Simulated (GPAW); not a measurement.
**Geometry or basis: what sets the conductance of a W chain with CO on top of one atom**

Aim: the conductance of a W chain with CO on top of one atom after relaxation, and whether geometry, basis or functional moves it most.

Calculated with GPAW 26.7.0; GPAW LCAO, PAW setups; relaxation of the junction within the symmetry of its start, lead ends held, in the first sound run; inputs show where later runs differ.

### 1. Starting point

The cell holds 19 atoms: 17 W, 1 C and 1 O. Its edges and angles: a = 9.000 Å, b = 9.000 Å, c = 38.250 Å, α = 90.0°, β = 90.0°, γ = 90.0°. Regions: left lead, 8 atoms (8 W); channel, 3 atoms (1 W, 1 C and 1 O); right lead, 8 atoms (8 W). Vacuum lies along a and b. The structure is stacked along c, and the current runs across the ab planes.

### 2. Relaxation

Transmission follows bond lengths closely, so the atoms between the held lead ends are relaxed first, within whatever symmetry the start has.

Input file run.py:

```python
import json
from ase import Atoms
from ase.constraints import FixAtoms
from ase.optimize import BFGS
from gpaw import GPAW, FermiDirac

device = Atoms(
    ['W', 'W', 'W', 'W', 'W', 'W', 'W', 'W', 'W', 'C', 'O', 'W', 'W', 'W', 'W', 'W', 'W', 'W', 'W'],
    positions=[
        [4.50000, 4.50000, 1.12500],
        [4.50000, 4.50000, 3.37500],
        [4.50000, 4.50000, 5.62500],
        [4.50000, 4.50000, 7.87500],
        [4.50000, 4.50000, 10.12500],
        [4.50000, 4.50000, 12.37500],
        [4.50000, 4.50000, 14.62500],
        [4.50000, 4.50000, 16.87500],
        [4.50000, 4.50000, 19.12500],
        [6.14790, 4.50000, 19.12500],
        [7.30790, 4.50000, 19.12500],
        [4.50000, 4.50000, 21.37500],
        [4.50000, 4.50000, 23.62500],
        [4.50000, 4.50000, 25.87500],
        [4.50000, 4.50000, 28.12500],
        [4.50000, 4.50000, 30.37500],
        [4.50000, 4.50000, 32.62500],
        [4.50000, 4.50000, 34.87500],
        [4.50000, 4.50000, 37.12500]],
    cell=[[9.0, 0.0, 0.0], [0.0, 9.0, 0.0], [0.0, 0.0, 38.25]],
    pbc=True)

device.set_constraint(FixAtoms([0, 1, 2, 3, 4, 5, 6, 12, 13, 14, 15, 16, 17, 18]))
device.calc = GPAW(mode='lcao', basis='dzp', xc='PBE', h=0.18,
                   kpts={'size': (1, 1, 2), 'gamma': True},
                   symmetry={'tolerance': 1e-3, 'extra_ids': [1, 1, 1, 1, 1, 1, 1, 0, 0, 0, 0, 0, 1, 1, 1, 1, 1, 1, 1]},
                   occupations=FermiDirac(0.1), maxiter=250,
                   mixer=dict(beta=0.1, nmaxold=8, weight=100.0),
                   convergence=dict(density=0.0001), txt='relax.txt')
path = []
opt = BFGS(device, maxstep=0.15)
opt.attach(lambda: path.append((device.get_potential_energy(), device.positions.tolist(), device.get_forces().tolist())))
relaxed = bool(opt.run(fmax=0.05, steps=50))
json.dump(dict(relaxed=relaxed, path=path, positions=device.positions.tolist(), moments=device.get_magnetic_moments().tolist(),
               forces=device.get_forces(apply_constraint=False).tolist()), open('result.json', 'w'))
```

On the command line:

```sh
OMP_NUM_THREADS=1 OPENBLAS_NUM_THREADS=1 python run.py
```

Output:

```text
Step          Energy          fmax
BFGS:    0     -104.290968       14.501421
BFGS:    1     -105.930341        8.302136
BFGS:    2     -105.924915        6.640756
BFGS:    3     -106.311574        2.992862
BFGS:    4     -106.374625        2.047425
BFGS:    5     -106.414631        0.754675
BFGS:    6     -106.480709        1.108613
BFGS:    7     -106.748455        3.383000
BFGS:    8     -106.920977        4.406163
BFGS:    9     -107.075093        4.235978
BFGS:   10     -107.531803        2.362259
BFGS:   11     -107.654327        0.604047
BFGS:   12     -107.669070        0.315537
BFGS:   13     -107.674122        0.302764
BFGS:   14     -107.685130        0.821839
BFGS:   15     -107.693310        0.467233
[...]
BFGS:   19     -107.770708        1.296865
BFGS:   20     -107.824542        1.384787
BFGS:   21     -107.867947        1.088492
BFGS:   22     -107.899125        0.370361
BFGS:   23     -107.907853        0.226289
BFGS:   24     -107.909040        0.140915
BFGS:   25     -107.909322        0.064183
BFGS:   26     -107.909381        0.044015
```

Run time: 1.9 h. Hardware: 1 thread of Arm Neoverse N1, shared host; peak memory 2 GiB.

The steps of the relaxation (22 of 27):

| step | energy less that of the first step (eV) | largest force (eV/Å) |
| --- | --- | --- |
| 1 | 0.0000 | 14.5014 |
| 2 | -1.6436 | 8.3021 |
| 3 | -1.6409 | 6.6408 |
| 5 | -2.0909 | 2.0474 |
| 6 | -2.1311 | 0.7547 |
| 7 | -2.1974 | 1.1086 |
| 8 | -2.4575 | 3.3830 |
| 10 | -2.7684 | 4.2360 |
| 11 | -3.2031 | 2.3623 |
| 12 | -3.3169 | 0.6040 |
| 13 | -3.3345 | 0.3155 |
| 15 | -3.3705 | 0.8218 |
| 16 | -3.3720 | 0.4672 |
| 17 | -3.3739 | 0.3481 |
| 18 | -3.3849 | 0.8171 |
| 20 | -3.4479 | 1.2969 |
| 21 | -3.4978 | 1.3848 |
| 22 | -3.5383 | 1.0885 |
| 23 | -3.5694 | 0.3704 |
| 25 | -3.5815 | 0.1409 |
| 26 | -3.5824 | 0.0642 |
| 27 | -3.5822 | 0.0440 |

The atoms that moved most (Å):

| atom | dx | dy | dz | length |
| --- | --- | --- | --- | --- |
| W12 | 1.077 | 0.000 | 0.127 | 1.085 |
| W8 | 1.077 | 0.000 | -0.127 | 1.085 |
| O11 | 0.581 | 0.000 | 0.000 | 0.581 |
| C10 | 0.523 | 0.000 | 0.000 | 0.523 |
| W9 | 0.265 | 0.000 | 0.000 | 0.265 |

The relaxation lowered the energy of the cell by 3.58 eV (energies extrapolated to zero smearing; the optimiser's log prints free energies). The largest force left on a free atom is 0.044 eV/Å.

### 3. GPAW, dzp

Localised orbitals split the wire into layers that couple to their neighbours alone, which is what the Green's function method needs; double zeta with polarisation is the usual level for numbers.

This step: GPAW LCAO, PAW setups; Landauer transmission from Green's functions with principal layers (ASE), zero bias (GPAW 26.7.0).

Input file run.py:

```python
import json
import numpy as np
from ase import Atoms
from ase.transport.calculators import TransportCalculator
from gpaw import GPAW, FermiDirac
from gpaw.lcao.tools import get_lcao_hamiltonian
from scipy.linalg import eigh

# The junction with lead layers at both ends, along the third cell vector
device = Atoms(
    ['W', 'W', 'W', 'W', 'W', 'W', 'W', 'W', 'W', 'C', 'O', 'W', 'W', 'W', 'W', 'W', 'W', 'W', 'W'],
    positions=[
        [4.50000, 4.50000, 1.12500],
        [4.50000, 4.50000, 3.37500],
        [4.50000, 4.50000, 5.62500],
        [4.50000, 4.50000, 7.87500],
        [4.50000, 4.50000, 10.12500],
        [4.50000, 4.50000, 12.37500],
        [4.50000, 4.50000, 14.62500],
        [5.57748, 4.50000, 16.74796],
        [4.76494, 4.50000, 19.12500],
        [6.67080, 4.50000, 19.12500],
        [7.88891, 4.50000, 19.12500],
        [5.57748, 4.50000, 21.50204],
        [4.50000, 4.50000, 23.62500],
        [4.50000, 4.50000, 25.87500],
        [4.50000, 4.50000, 28.12500],
        [4.50000, 4.50000, 30.37500],
        [4.50000, 4.50000, 32.62500],
        [4.50000, 4.50000, 34.87500],
        [4.50000, 4.50000, 37.12500]],
    cell=[[9.0, 0.0, 0.0], [0.0, 9.0, 0.0], [0.0, 0.0, 38.25]],
    pbc=True)

# One principal layer of the lead: the first 5 atoms of the device
lead = Atoms(
    ['W', 'W', 'W', 'W', 'W'],
    positions=[
        [4.50000, 4.50000, 1.12500],
        [4.50000, 4.50000, 3.37500],
        [4.50000, 4.50000, 5.62500],
        [4.50000, 4.50000, 7.87500],
        [4.50000, 4.50000, 10.12500]],
    cell=[[9.0, 0.0, 0.0], [0.0, 9.0, 0.0], [0.0, 0.0, 11.25]],
    pbc=True)

settings = dict(mode='lcao', basis='dzp', xc='PBE', h=0.18,
                occupations=FermiDirac(0.1), maxiter=250,
                mixer=dict(beta=0.1, nmaxold=8, weight=100.0),
                convergence=dict(density=0.0001))
energies = np.arange(-2, 2 + 1e-9, 0.025)
eta = 0.0001
n1, n2 = 1, 1
# k and -k transmit alike, so half of the mesh across the current serves
mesh = [(i, j) for i in range(n1) for j in range(n2) if (i, j) <= (-i % n1, -j % n2)]
weights = np.array([1 if (i, j) == (-i % n1, -j % n2) else 2 for i, j in mesh]) / (n1 * n2)

# [... helper functions left out ...]
fermi_lead = ground_state(lead, (1, 1, 10), 'lead.txt')
fermi_device = ground_state(device, (1, 1, 2), 'device.txt')
# [... loop over the mesh left out, but for ...]
        # Shift the lead onto the potential of the device's first layer
        shift = ((H[:, 0, 0] - H0[:, 0, 0]) / S0[0, 0]).real.mean()
# [...]
kT = 8.617333e-5 * 300
bias = [0.1, 0.2, 0.5, 1.0, 1.5, 2.0]
# [... integrals and printing left out ...]
```

Output:

```text
basis functions: device 519, principal layer 145
Fermi level: lead -2.6611 eV, device -2.5822 eV; lead shifted by -0.0067 eV
largest coupling past the next layer 7.88e-06 eV, largest misfit of the first layer 0.056 eV
  E-E_F (eV)   T (one spin)  [channel counts left out]
    -2.000    1.0735e+00
    -1.975    1.1004e+00
    -1.950    1.1321e+00
    -1.925    1.1700e+00
    -1.900    1.2161e+00
    -1.875    1.2725e+00
    -1.850    1.3417e+00
    -1.825    1.4255e+00
    -1.800    1.5241e+00
    -1.775    1.6347e+00
    -1.750    1.7508e+00
    -1.725    1.8632e+00
    -1.700    1.9637e+00
    -1.675    2.0470e+00
    -1.650    2.1123e+00
    -1.625    2.1619e+00
[...]
1.825    1.9283e+00
     1.850    1.2487e+00
     1.875    3.7189e-01
     1.900    3.0863e-01
     1.925    2.5076e-01
     1.950    2.0241e-01
     1.975    1.6804e-01
     2.000    1.5160e-01
conductance at 300 K: 3.6352 G0 a cell; thermopower -1.853 uV/K
current from the zero-bias T(E) at 0.1 V: 28.136 uA
current from the zero-bias T(E) at 0.2 V: 56.098 uA
current from the zero-bias T(E) at 0.5 V: 137.67 uA
current from the zero-bias T(E) at 1.0 V: 264.02 uA
current from the zero-bias T(E) at 1.5 V: 381.33 uA
current from the zero-bias T(E) at 2.0 V: 484.97 uA
```

Elapsed: 9.9 min, on 1 thread; peak memory 2.2 GiB.

This step gave:

```
conductance                                    : 3.635 G₀
largest coupling past the next principal layer : 7.88e-6 eV
largest misfit of the first principal layer    : 0.05561 eV
shift that aligns the lead                     : -0.006664 eV
basis functions of the junction                : 519
basis functions of a principal layer           : 145
transmission at the Fermi level (one spin)     : 3.646
```

One spin. The transmission, zone mean by energy, zero at the Fermi level:

| energy (eV) | transmission, zone mean |
| --- | --- |
| -2.000 | 1.07 |
| -1.900 | 1.22 |
| -1.800 | 1.52 |
| -1.700 | 1.96 |
| -1.600 | 2.20 |
| -1.500 | 2.28 |
| -1.400 | 2.28 |
| -1.300 | 2.25 |
| -1.200 | 2.23 |
| -1.100 | 2.21 |
| -1.000 | 2.17 |
| -0.900 | 2.14 |
| -0.800 | 2.20 |
| -0.700 | 2.49 |
| -0.600 | 2.56 |
| -0.500 | 2.71 |
| -0.400 | 2.92 |
| -0.300 | 3.13 |
| -0.200 | 3.33 |
| -0.100 | 3.51 |
| 0.000 | 3.65 |
| 0.100 | 3.69 |
| 0.200 | 3.64 |
| 0.300 | 3.57 |
| 0.400 | 3.53 |
| 0.500 | 3.53 |
| 0.600 | 3.54 |
| 0.700 | 3.50 |
| 0.800 | 3.35 |
| 0.900 | 3.10 |
| 1.000 | 2.87 |
| 1.100 | 2.73 |
| 1.200 | 2.70 |
| 1.300 | 2.75 |
| 1.400 | 2.84 |
| 1.500 | 2.83 |
| 1.600 | 2.60 |
| 1.700 | 2.16 |
| 1.800 | 2.00 |
| 1.900 | 0.309 |
| 2.000 | 0.152 |

Not self-consistent under bias; the bias window is split evenly. Table of current through one cell, from the zero-bias transmission by bias:

| bias (V) | current through one cell, from the zero-bias transmission (μA) |
| --- | --- |
| 0.100 | 28.1 |
| 0.200 | 56.1 |
| 0.500 | 138 |
| 1.000 | 264 |
| 1.500 | 381 |
| 2.000 | 485 |

Transmission of the three most open eigenchannels against energy, zero at the Fermi level:

| energy (eV) | channel 1 | channel 2 | channel 3 |
| --- | --- | --- | --- |
| -2.000 | 0.678 | 0.352 | 0.0440 |
| -1.900 | 0.637 | 0.451 | 0.128 |
| -1.800 | 0.607 | 0.543 | 0.374 |
| -1.700 | 0.749 | 0.619 | 0.595 |
| -1.600 | 0.913 | 0.680 | 0.606 |
| -1.500 | 0.904 | 0.728 | 0.645 |
| -1.400 | 0.802 | 0.764 | 0.711 |
| -1.300 | 0.800 | 0.789 | 0.660 |
| -1.200 | 0.889 | 0.797 | 0.543 |
| -1.100 | 0.952 | 0.783 | 0.469 |
| -1.000 | 0.981 | 0.748 | 0.432 |
| -0.900 | 0.991 | 0.715 | 0.422 |
| -0.800 | 0.993 | 0.742 | 0.429 |
| -0.700 | 0.989 | 0.964 | 0.401 |
| -0.600 | 0.985 | 0.900 | 0.293 |
| -0.500 | 0.972 | 0.875 | 0.333 |
| -0.400 | 0.947 | 0.866 | 0.459 |
| -0.300 | 0.910 | 0.866 | 0.586 |
| -0.200 | 0.874 | 0.865 | 0.727 |
| -0.100 | 0.871 | 0.861 | 0.856 |
| 0.000 | 0.977 | 0.865 | 0.856 |
| 0.100 | 0.988 | 0.902 | 0.856 |
| 0.200 | 0.952 | 0.908 | 0.860 |
| 0.300 | 0.987 | 0.862 | 0.823 |
| 0.400 | 0.998 | 0.855 | 0.811 |
| 0.500 | 0.998 | 0.864 | 0.821 |
| 0.600 | 0.995 | 0.907 | 0.830 |
| 0.700 | 0.948 | 0.937 | 0.876 |
| 0.800 | 0.956 | 0.919 | 0.798 |
| 0.900 | 0.970 | 0.954 | 0.613 |
| 1.000 | 0.981 | 0.978 | 0.591 |
| 1.100 | 0.991 | 0.990 | 0.598 |
| 1.200 | 0.997 | 0.996 | 0.640 |
| 1.300 | 0.998 | 0.997 | 0.727 |
| 1.400 | 0.997 | 0.980 | 0.843 |
| 1.500 | 0.995 | 0.930 | 0.887 |
| 1.600 | 0.974 | 0.965 | 0.651 |
| 1.700 | 0.980 | 0.858 | 0.307 |
| 1.800 | 0.961 | 0.904 | 0.128 |
| 1.900 | 0.304 | 0.00452 | 8.8e-7 |
| 2.000 | 0.151 | 3.8e-4 | 8.8e-7 |

Couplings past the next layer reach 7.9e-6 eV, small enough to drop; the matrix elements of the cell's first layer differ from the bulk lead's by up to 0.056 eV. That layer keeps its own values in the calculation, and only beyond it is the lead taken as perfect. The Fermi levels of lead and junction count from different zeros of potential, one for each periodic cell; with both set to zero, the small remaining shift is what aligns them. Without spin-orbit coupling, which is large for these atoms, channel counts and T are those of the scalar-relativistic bands. By hand: G = 3.635 × 77.48 μS = 282 μS, a resistance of 3.55 kΩ; at 0.1 V a linear junction would pass 28.2 μA, and the integral over the bias window gives 28.1 μA.

### 4. Single-zeta polarised basis

One radial function a shell plus polarisation makes the matrices smaller; the question is what that costs.

Edit run.py of step 3 so:

```diff
@@ -46,3 +46,3 @@
 
-settings = dict(mode='lcao', basis='dzp', xc='PBE', h=0.18,
+settings = dict(mode='lcao', basis='szp(dzp)', xc='PBE', h=0.18,
                 occupations=FermiDirac(0.1), maxiter=250,
```

Output:

```text
basis functions: device 290, principal layer 80
Fermi level: lead -2.6335 eV, device -2.5578 eV; lead shifted by -0.0099 eV
largest coupling past the next layer 7.88e-06 eV, largest misfit of the first layer 0.061 eV
  E-E_F (eV)   T (one spin)  [channel counts left out]
    -2.000    1.0320e+00
    -1.975    1.0660e+00
    -1.950    1.1064e+00
    -1.925    1.1553e+00
    -1.900    1.2151e+00
    -1.875    1.2884e+00
    -1.850    1.3767e+00
    -1.825    1.4793e+00
    -1.800    1.5926e+00
    -1.775    1.7090e+00
    -1.750    1.8226e+00
    -1.725    1.9163e+00
    -1.700    1.9954e+00
    -1.675    2.0570e+00
    -1.650    2.1039e+00
    -1.625    2.1393e+00
[...]
1.825    1.8065e+00
     1.850    4.9861e-01
     1.875    4.1932e-01
     1.900    3.4371e-01
     1.925    2.7403e-01
     1.950    2.1545e-01
     1.975    1.7313e-01
     2.000    1.5149e-01
conductance at 300 K: 3.577 G0 a cell; thermopower -1.942 uV/K
current from the zero-bias T(E) at 0.1 V: 27.682 uA
current from the zero-bias T(E) at 0.2 V: 55.175 uA
current from the zero-bias T(E) at 0.5 V: 135.11 uA
current from the zero-bias T(E) at 1.0 V: 257.95 uA
current from the zero-bias T(E) at 1.5 V: 371.98 uA
current from the zero-bias T(E) at 2.0 V: 474.12 uA
```

The job ended after 5.7 min (1 thread; peak memory 2.1 GiB).

Numbers from this step:

```yaml
conductance: 3.577 G₀
largest_misfit_of_the_first_principal_layer: 0.06119 eV
shift_that_aligns_the_lead: -0.009871 eV
basis_functions_of_the_junction: 290
basis_functions_of_a_principal_layer: 80
transmission_at_the_fermi_level_one_spin: 3.589
```

One spin. The transmission, zone mean by energy, zero at the Fermi level:

energy (eV), transmission, zone mean and a bar:
```
   -2.000       1.03 ########
   -1.800       1.59 ############
   -1.600       2.17 #################
   -1.400       2.20 ##################
   -1.200       2.19 ##################
   -1.000       2.18 #################
   -0.800       2.22 ##################
   -0.600       2.47 ####################
   -0.400       2.82 #######################
   -0.200       3.25 ###########################
    0.000       3.59 ##############################
    0.075       3.63 ##############################
    0.200       3.57 #############################
    0.400       3.44 ############################
    0.600       3.45 ############################
    0.800       3.25 ###########################
    1.000       2.78 #######################
    1.200       2.61 #####################
    1.400       2.77 #######################
    1.600       2.54 #####################
    1.800       1.91 ###############
    2.000       0.15
```

Not self-consistent under bias; the bias window is split evenly. Table of current through one cell, from the zero-bias transmission by bias:

| bias (V) | current through one cell, from the zero-bias transmission (μA) |
| --- | --- |
| 0.100 | 27.7 |
| 0.200 | 55.2 |
| 0.500 | 135 |
| 1.000 | 258 |
| 1.500 | 372 |
| 2.000 | 474 |

Table of transmission of the three most open eigenchannels by energy, zero at the Fermi level:

| energy (eV) | channel 1 | channel 2 | channel 3 |
| --- | --- | --- | --- |
| -2.000 | 0.634 | 0.338 | 0.0599 |
| -1.900 | 0.594 | 0.440 | 0.180 |
| -1.800 | 0.568 | 0.533 | 0.492 |
| -1.700 | 0.823 | 0.612 | 0.560 |
| -1.600 | 0.915 | 0.675 | 0.576 |
| -1.500 | 0.869 | 0.726 | 0.618 |
| -1.400 | 0.765 | 0.746 | 0.690 |
| -1.300 | 0.794 | 0.784 | 0.608 |
| -1.200 | 0.880 | 0.809 | 0.505 |
| -1.100 | 0.949 | 0.805 | 0.444 |
| -1.000 | 0.980 | 0.782 | 0.415 |
| -0.900 | 0.990 | 0.760 | 0.407 |
| -0.800 | 0.993 | 0.789 | 0.410 |
| -0.700 | 0.992 | 0.963 | 0.361 |
| -0.600 | 0.989 | 0.885 | 0.248 |
| -0.500 | 0.980 | 0.857 | 0.325 |
| -0.400 | 0.961 | 0.848 | 0.447 |
| -0.300 | 0.927 | 0.851 | 0.567 |
| -0.200 | 0.889 | 0.852 | 0.712 |
| -0.100 | 0.865 | 0.865 | 0.848 |
| 0.000 | 0.977 | 0.865 | 0.842 |
| 0.100 | 0.985 | 0.895 | 0.838 |
| 0.200 | 0.946 | 0.890 | 0.840 |
| 0.300 | 0.986 | 0.839 | 0.789 |
| 0.400 | 0.998 | 0.826 | 0.789 |
| 0.500 | 0.998 | 0.845 | 0.780 |
| 0.600 | 0.994 | 0.894 | 0.804 |
| 0.700 | 0.945 | 0.928 | 0.857 |
| 0.800 | 0.950 | 0.905 | 0.792 |
| 0.900 | 0.966 | 0.944 | 0.547 |
| 1.000 | 0.979 | 0.972 | 0.514 |
| 1.100 | 0.989 | 0.988 | 0.519 |
| 1.200 | 0.996 | 0.994 | 0.558 |
| 1.300 | 0.998 | 0.996 | 0.648 |
| 1.400 | 0.996 | 0.976 | 0.785 |
| 1.500 | 0.992 | 0.898 | 0.863 |
| 1.600 | 0.971 | 0.947 | 0.608 |
| 1.700 | 0.958 | 0.881 | 0.313 |
| 1.800 | 0.913 | 0.900 | 0.0885 |
| 1.900 | 0.339 | 0.00521 | 9.4e-8 |
| 2.000 | 0.151 | 8.5e-4 | 1.0e-7 |

The conductance, 3.58 G₀, lies 1.6 % below that of the dzp run.

### 5. Minimal basis

The minimal basis is the cheapest rung: no second zeta and no polarisation.

Edit run.py of step 4 so:

```diff
@@ -46,3 +46,3 @@
 
-settings = dict(mode='lcao', basis='szp(dzp)', xc='PBE', h=0.18,
+settings = dict(mode='lcao', basis='sz(dzp)', xc='PBE', h=0.18,
                 occupations=FermiDirac(0.1), maxiter=250,
```

Output:

```text
basis functions: device 229, principal layer 65
Fermi level: lead -2.6779 eV, device -2.5963 eV; lead shifted by -0.0130 eV
largest coupling past the next layer 7.88e-06 eV, largest misfit of the first layer 0.048 eV
  E-E_F (eV)   T (one spin)  [channel counts left out]
    -2.000    1.1006e+00
    -1.975    1.1438e+00
    -1.950    1.1965e+00
[...]
1.975    2.3533e-01
     2.000    1.8186e-01
conductance at 300 K: 3.5597 G0 a cell; thermopower -2.121 uV/K
current from the zero-bias T(E) at 0.1 V: 27.549 uA
current from the zero-bias T(E) at 0.2 V: 54.914 uA
current from the zero-bias T(E) at 0.5 V: 134.49 uA
current from the zero-bias T(E) at 1.0 V: 256.74 uA
current from the zero-bias T(E) at 1.5 V: 370.67 uA
current from the zero-bias T(E) at 2.0 V: 473.66 uA
```

The job ended after 4.2 min (1 thread; peak memory 2.1 GiB).

Numbers from this step:

- conductance: 3.560 G₀
- thermopower: -2.121 μV/K
- largest misfit of the first principal layer: 0.04819 eV
- shift that aligns the lead: -0.01296 eV
- basis functions of the junction: 229
- basis functions of a principal layer: 65
- transmission at the Fermi level (one spin): 3.571

The conductance, 3.56 G₀, lies 2.1 % below that of the dzp run.

(Continued in part 2 of 2.)

[Logs are printed without paths, hosts, clocks, repeated set-up lines and the standing remarks that a program may print on its own settings, such as how far it seeks lower states.]

[Hosts, paths, dates, database ids (printed as entryN), source tags and the programs' standing remarks are cut or masked in the printed files.]
